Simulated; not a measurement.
# Electron–phonon scattering in BiPd (P6_3/mmc), part 2 of 3

Aim: how strongly do electrons couple to phonons in BiPd (P6_3/mmc), and what resistivity does that give?

DFT PBEsol, scalar-relativistic, plane waves, PAW; PAW set soft_1.

So far. Step 2 (Relaxation): The largest force is now zero by symmetry and the largest stress component 0.011 GPa. Step 3 (Tight relaxation): The largest force is now zero by symmetry and the largest stress component 0.0014 GPa, small enough for phonons. The relaxed cell has a = 4.258, c = 5.624 Å (conventional setting).

## 4. Electron–phonon run: q 3×3×2, k 6×6×4, scattering 8×8×8

Phonons, couplings and the Boltzmann equation in one run.

File input.yaml:

```yaml
crystal:
  lattice:
    - [4.2580210818, 0.0, 0.0]
    - [-2.1290105409, 3.6875544267, 0.0]
    - [0.0, 0.0, 5.6243426391]
  atoms:
    - { symbol: Bi, position: [0.3333333333, 0.6666666667, 0.25] }
    - { symbol: Bi, position: [0.6666666667, 0.3333333333, 0.75] }
    - { symbol: Pd, position: [0.0, 0.0, 0.0] }
    - { symbol: Pd, position: [0.0, 0.0, 0.5] }
kpoints:
  mp_grid: { grid: [6, 6, 4] }
hamiltonian:
  xc: pbesol
  pseudopotentials: { kind: paw, paw: { folder: soft_1 }, xc_functional: pbe }
scf:
  occupations: { method: methfessel_paxton, width: 0.2 }
output:
  eigenvalues: true
phonons:
  method: dfpt
  qmesh: [3, 3, 2]
  temperatures: { t_max: 1000, t_step: 50 }
  qpath:
    path:
      - [[0.0, 0.0, 0.0], [0.5, 0.0, 0.0], [0.33333333, 0.33333333, 0.0], [0.0, 0.0, 0.0], [0.0, 0.0, 0.5], [0.5, 0.0, 0.5], [0.33333333, 0.33333333, 0.5], [0.0, 0.0, 0.5]]
      - [[0.5, 0.0, 0.5], [0.5, 0.0, 0.0]]
    npoints: 6
  electrical_resistivity:
    mesh: [8, 8, 8]
    temperatures: [20.0, 50.0, 80.0, 100.0, 150.0, 200.0, 273.0, 300.0, 400.0, 500.0, 600.0, 800.0]
  superconductivity: { mesh: [8, 8, 8] }
```

Launch:

```
$ dft run input.yaml --threads 16 --pin off --max-ram 92160MiB --backend cuda --events-out ev --progress --plain --runs-dir out --max-vram 78GiB
```

Numbers of over 12 decimals in the logs are rounded to 6 here.

The program printed:

```text
Warning: phonons: the dynamical matrix that this run interpolates holds no multipole term above the dipole-dipole one, and a site of this crystal is no centre of inversion, so its interpolated transverse optical and acoustic branches and sound speeds can stay off near Gamma, and the density of states and the thermodynamics with them. What a run solves at a wave vector of phonons.qpoints, Gamma apart, where the deck admits one, is free of this, and under fd what a larger phonons.supercell samples
[...]
Crystal: 4 atoms, lattice volume = 88.312 Å³
Basis set: ecut = 420 eV, 1741 PW (Γ), exchange–correlation on 60×60×80 points (8 copies of the dense FFT grid, shifted against one another)
Bands: 40, of which v1, the nominal top of the filled ones, is band 33 counted from 1 (32 counted from 0)
Symmetry: 24 space group operations
k-points: 21 of 144
[...]
SCF iter   1: F=—  HF=-38309.262444 eV  |F-HF|=—  |Δ(HF+E_count)|=         —  Δρ=1.61e-1  dr2=3.37e1  ethr=3.10e-3  ⟨swp⟩=7.3  Hψ=3609  notcnv=0
[...]
SCF iter   3: F=—  HF=-38303.682587 eV  |F-HF|=—  |Δ(HF+E_count)|=    1.11e0  S|Δr|=    0.00e0  Δρ=1.19e-2  dr2=2.26e-1  ethr=3.10e-3  ⟨swp⟩=2.0  Hψ=1378  notcnv=0
[...]
SCF iter  10: F=-38303.638920 eV  HF=-38303.638920 eV  |F-HF|=0.00e0  |Δ(HF+E_count)|=  7.28e-11  S|Δr|=    0.00e0  Δρ=5.83e-8  dr2=1.82e-12  ethr=1.00e-12  ⟨swp⟩=6.9  Hψ=4039  notcnv=0
SCF 1 converged in 10 iterations: F = -38303.638920 eV  dr2 = 1.82e-12
[...]
SCF iter   1: F=—  HF=-38303.638920 eV  |F-HF|=—  |Δ(HF+E_count)|=         —  Δρ=1.71e-7  dr2=1.15e-11  ethr=8.79e-9  ⟨swp⟩=3.6  Hψ=5992  notcnv=0
eigensolver tolerance schedule: the retry pair's looser diagonalisation over-reported the residual by 503922.01 of it (diagonalisation noise at an unbounded share of the residual, at the tolerance the schedule requests for it); recorded, not acted on — ethr = c·dr2/N_el stays at c = 1.0e-1
[...]
SCF 2 converged in 3 iterations: F = -38303.638920 eV  dr2 = 2.24e-12
[...]
SCF 3 converged in 10 iterations: F = -38303.638920 eV  dr2 = 1.83e-12
[...]
SCF converged after 10 iterations
[...]
Hall coefficient in a weak field at 50 K (a third of the trace): -1.130e-10 m³/C (how far it moves between the two finest meshes is not known); by each state's relaxation time: -1.132e-10 m³/C; by a constant relaxation time: -1.091e-10 m³/C
  mean free path at 80 K (of a tensor a third of its trace): 41.9 nm by what each carries, 37.7 by the Fermi surface alone
[...]
the resistivity times a path that all electrons share, by the Fermi surface of the deck's mesh alone (a third of the trace): 1.046e-15 Ω·m²
  not converged in the mesh (λ; λ_tr; the resistivity at 20 K by 47.58 %; the resistivity at 50 K by 58.44 %; the resistivity at 80 K by 58.83 %; the resistivity at 100 K by 58.77 %; the resistivity at 150 K by 58.54 %; the resistivity at 200 K by 58.40 %; the resistivity at 273 K by 58.41 %; the resistivity at 300 K by 58.48 %; the resistivity at 400 K by 58.91 %; the resistivity at 500 K by 59.61 %; the resistivity [...]
  vibrations of 18 cells: unjudged by the run; compare a larger repeat
  the changes of the potential over all sites missed a rigid shift's by 0.00 % (the site terms' by 0.02 %)
  at the force constants' own smearing the fine mesh and the k-points of their solves give squared frequencies that differ by 8.9 % of the larger at the most, at (0, 0, -0.5)
--- Superconductivity: potentials and phonons of a 3×3×2 supercell ---
           mesh         λ    ħω_log (meV)  μ* declared at (meV)
          8×8×8    0.4562           8.333               10.304
          4×4×4    0.4429           8.574               10.368
  λ by the species' shares of the modes' patterns: Bi 0.2705, Pd 0.1857
  with the Fermi level up to 24.2 meV (the hardest mode) off, states and modes as they are: density of states 0.9889 to 1.0171 /eV of one spin and cell, λ 0.4562 to 0.4700
  transition temperature on the deck's mesh (K), isotropic and anisotropic, restricted to the Fermi surface (FSR) and over the full bandwidth (FBW), and the last with the density of states resolved in a narrower window:
        μ*   McMillan   Allen–Dynes      iso. FSR      iso. FBW    aniso. FSR    aniso. FBW  narrow window
      0.08      1.112         1.137         1.024         1.025         1.104         1.108          1.108
      0.10      0.796         0.811         0.710         0.711         0.782         0.785          0.785
      0.12      0.538         0.547         0.467         0.467         0.529         0.531          0.531
      0.13      0.431         0.438         0.369         0.369         0.426         0.428          0.428
      0.14      0.338         0.343         0.287         0.287         0.338         0.339          0.340
      0.16      0.193         0.196         0.162         0.162         0.202         0.203          0.203
      0.20      0.041         0.041    none_found    none_found    none_found    none_found     none_found
  none_found: no transition down to 0.1 K
  isotope coefficients −∂ln Tc/∂ln M under μ* = 0.13, the force constants as they are, of the isotropic transitions restricted to the Fermi surface and over the full bandwidth: Bi 0.205 and 0.205, Pd 0.089 and 0.089
  gaps at the Fermi level over the full bandwidth under μ* = 0.1, 0.196 K: 0.070 to 0.202 meV
[...]
not converged in the mesh (λ): between neighbouring meshes, the two finest first, λ moves by 2.92 % and the anisotropic transition temperature over the full bandwidth at μ* = 0.13 by 0.02 %; converged means that the two finest part by at most 2.00 % and 5.00 %
  vibrations of 18 cells: unjudged by the run; compare a larger repeat
[...]
```

The job ended after 34 s (1 × NVIDIA GB200 with 16 threads of Arm Neoverse V2, shared host; peak memory 5.5 GiB; 3.6 min of CPU time).

This step gave:

```
zero point energy                                                              : 0.07400 eV/cell
share of imaginary modes in the plain interpolation between solved wavevectors : 0
highest frequency, solved or plainly interpolated                              : 193.4 cm⁻¹
Debye temperature (second moment)                                              : 199 K
resistivity at 300 K                                                           : 12.41 μΩ cm, mean of the axes
coupling constant λ                                                            : 0.4562
density of states at the Fermi level                                           : 0.989 states/eV a spin and cell
log mean phonon energy ħω_log                                                  : 8.333 meV
transport coupling constant λ_tr                                               : 0.4626, 0.4626, 0.4894 (xx, yy, zz)
Drude plasma energy                                                            : 6.641, 6.641, 6.74 eV (xx, yy, zz)
resistivity times mean free path                                               : 10.96, 10.96, 9.453 × 10⁻¹⁶ Ω m² (xx, yy, zz)
second-moment phonon energy ħω₂                                                : 10.30 meV
```

Resistivity, by row:

```tsv
T (K)	ρ_xx (μΩ cm)	ρ_yy	ρ_zz	ρ by Ziman's lowest order, mean	ρ by relaxation times, mean	within 2 % of the coarser mesh
20	0.151	0.151	0.1414	0.2001	0.1562	no
50	1.343	1.343	1.33	1.45	1.358	no
80	2.767	2.767	2.79	2.883	2.786	no
100	3.693	3.693	3.741	3.82	3.715	no
150	5.922	5.922	6.029	6.093	5.951	no
200	8.083	8.083	8.243	8.306	8.12	no
273	11.18	11.18	11.42	11.49	11.23	no
300	12.32	12.32	12.58	12.66	12.38	no
400	16.52	16.52	16.88	16.97	16.59	no
500	20.69	20.69	21.16	21.27	20.79	no
600	24.87	24.87	25.43	25.57	24.99	no
800	33.25	33.25	34.03	34.21	33.43	no
```

By its own test the run is not converged in the mesh. λ = 0.456 and 12.4 μΩ cm at 300 K. The run's own test puts 58 % between its two finest meshes on the component of the resistivity at 300 K that moves most, so it is not converged.

## 5. Resistivity: q 3×3×2, k 9×9×6, scattering 12×12×8

The next rung changes the k mesh of the density and its response; the scattering mesh, which samples the Fermi surface.

input.yaml: that of step 4 with these lines changed.

```diff
@@ -11,3 +11,3 @@
 kpoints:
-  mp_grid: { grid: [6, 6, 4] }
+  mp_grid: { grid: [9, 9, 6] }
 hamiltonian:
@@ -29,4 +29,4 @@
   electrical_resistivity:
-    mesh: [8, 8, 8]
+    mesh: [12, 12, 8]
     temperatures: [20.0, 50.0, 80.0, 100.0, 150.0, 200.0, 273.0, 300.0, 400.0, 500.0, 600.0, 800.0]
-  superconductivity: { mesh: [8, 8, 8] }
+  superconductivity: { mesh: [12, 12, 8] }
```

The program printed:

```text
[...]
Crystal: 4 atoms, lattice volume = 88.312 Å³
Basis set: ecut = 420 eV, 1741 PW (Γ), exchange–correlation on 60×60×80 points (8 copies of the dense FFT grid, shifted against one another)
Bands: 40, of which v1, the nominal top of the filled ones, is band 33 counted from 1 (32 counted from 0)
Symmetry: 24 space group operations
k-points: 48 of 486
[...]
0.20      0.081         0.082    none_found    none_found         0.102         0.103          0.102
  none_found: no transition down to 0.1 K
[...]
not converged in the mesh (λ, the transition temperature): between neighbouring meshes, the two finest first, λ moves by 14.92 % and the anisotropic transition temperature over the full bandwidth at μ* = 0.13 by 100.26 %; converged means that the two finest part by at most 2.00 % and 5.00 %
  vibrations of 18 cells: unjudged by the run; compare a larger repeat
[...]
[key lines of the parts left out:]
SCF converged after 12 iterations
```

The job ended after 42 s (1 × NVIDIA GB200 with 16 threads; peak memory 5.6 GiB; 4.9 min of CPU time).

This step gave:

- zero point energy: 0.07248 eV/cell
- highest frequency, solved or plainly interpolated: 195.9 cm⁻¹
- Debye temperature (second moment): 196 K
- resistivity at 300 K: 12.15 μΩ cm, mean of the axes
- coupling constant λ: 0.4847
- density of states at the Fermi level: 0.9836 states/eV a spin and cell
- log mean phonon energy ħω_log: 8.104 meV
- transport coupling constant λ_tr: 0.4859, 0.4859, 0.5035 (xx, yy, zz)
- Drude plasma energy: 7.059, 7.059, 6.6 eV (xx, yy, zz)
- resistivity times mean free path: 9.793, 9.793, 10.36 × 10⁻¹⁶ Ω m² (xx, yy, zz)
- second-moment phonon energy ħω₂: 10.08 meV

By its own test the run is not converged in the mesh. λ = 0.485 and 12.2 μΩ cm at 300 K, against 0.456 and 12.4 in the run with q 3×3×2, k 6×6×4, scattering 8×8×8 (+6.2 % and -2.1 %). The run's own test puts 29 % between its two finest meshes on the component of the resistivity at 300 K that moves most, more than that change. By the run's own test λ moves by 15 % between its two finest scattering meshes.

## 6. Coupling and resistivity: q 3×3×2, k 9×9×6, scattering 18×18×12

The next rung changes the scattering mesh, which samples the Fermi surface.

input.yaml: that of step 5 with these lines changed.

```diff
@@ -29,4 +29,4 @@
   electrical_resistivity:
-    mesh: [12, 12, 8]
+    mesh: [18, 18, 12]
     temperatures: [20.0, 50.0, 80.0, 100.0, 150.0, 200.0, 273.0, 300.0, 400.0, 500.0, 600.0, 800.0]
-  superconductivity: { mesh: [12, 12, 8] }
+  superconductivity: { mesh: [18, 18, 12] }
```

The program printed:

```text
[...]
Crystal: 4 atoms, lattice volume = 88.312 Å³
Basis set: ecut = 420 eV, 1741 PW (Γ), exchange–correlation on 60×60×80 points (8 copies of the dense FFT grid, shifted against one another)
Bands: 40, of which v1, the nominal top of the filled ones, is band 33 counted from 1 (32 counted from 0)
Symmetry: 24 space group operations
k-points: 48 of 486
[...]
0.20      0.072         0.073    none_found    none_found    none_found    none_found     none_found
  none_found: no transition down to 0.1 K
[...]
not converged in the mesh (the transition temperature): between neighbouring meshes, the two finest first, λ moves by 1.73 % and the anisotropic transition temperature over the full bandwidth at μ* = 0.13 by 11.71 %; converged means that the two finest part by at most 2.00 % and 5.00 %
  vibrations of 18 cells: unjudged by the run; compare a larger repeat
[...]
[key lines of the parts left out:]
SCF converged after 12 iterations
```

Run time: 61 s. Hardware: 1 × NVIDIA GB200 with 16 threads; peak memory 5.7 GiB; 9.8 min of CPU time.

Numbers from this step:

| Quantity | Value |
| --- | --- |
| resistivity at 300 K | 11.86 μΩ cm, mean of the axes |
| coupling constant λ | 0.4798 |
| density of states at the Fermi level | 0.9925 states/eV a spin and cell |
| log mean phonon energy ħω_log | 8.056 meV |
| transport coupling constant λ_tr | 0.4796, 0.4796, 0.4972 (xx, yy, zz) |
| Drude plasma energy | 7.154, 7.154, 6.507 eV (xx, yy, zz) |
| resistivity times mean free path | 9.52, 9.52, 10.86 × 10⁻¹⁶ Ω m² (xx, yy, zz) |

Resistivity, by row:

```tsv
T (K)	ρ_xx (μΩ cm)	ρ_yy	ρ_zz	ρ by Ziman's lowest order, mean	ρ by relaxation times, mean	within 2 % of the coarser mesh
20	0.1423	0.1423	0.1666	0.2007	0.1588	no
50	1.211	1.211	1.484	1.406	1.32	no
80	2.474	2.474	3.071	2.774	2.682	no
100	3.294	3.294	4.1	3.667	3.565	no
150	5.265	5.265	6.575	5.832	5.691	no
200	7.178	7.178	8.973	7.943	7.754	no
273	9.928	9.928	12.42	10.98	10.72	no
300	10.94	10.94	13.69	12.1	11.82	no
400	14.68	14.68	18.37	16.24	15.85	no
500	18.43	18.43	23.07	20.38	19.9	no
600	22.19	22.19	27.78	24.54	23.96	no
800	29.77	29.77	37.27	32.93	32.14	no
```

By its own test the run is not converged in the mesh. λ = 0.480 and 11.9 μΩ cm at 300 K, against 0.485 and 12.2 in the run with q 3×3×2, k 9×9×6, scattering 12×12×8 (-1.0 % and -2.4 %).

(Part 2 of 3 ends here.)

[Logs are printed without paths, hosts, clocks, repeated set-up lines and the standing remarks that a program may print on its own settings, such as how far it seeks lower states.]

[Hosts, paths, dates, database ids (printed as entryN), source tags and the programs' standing remarks are cut or masked in the printed files.]
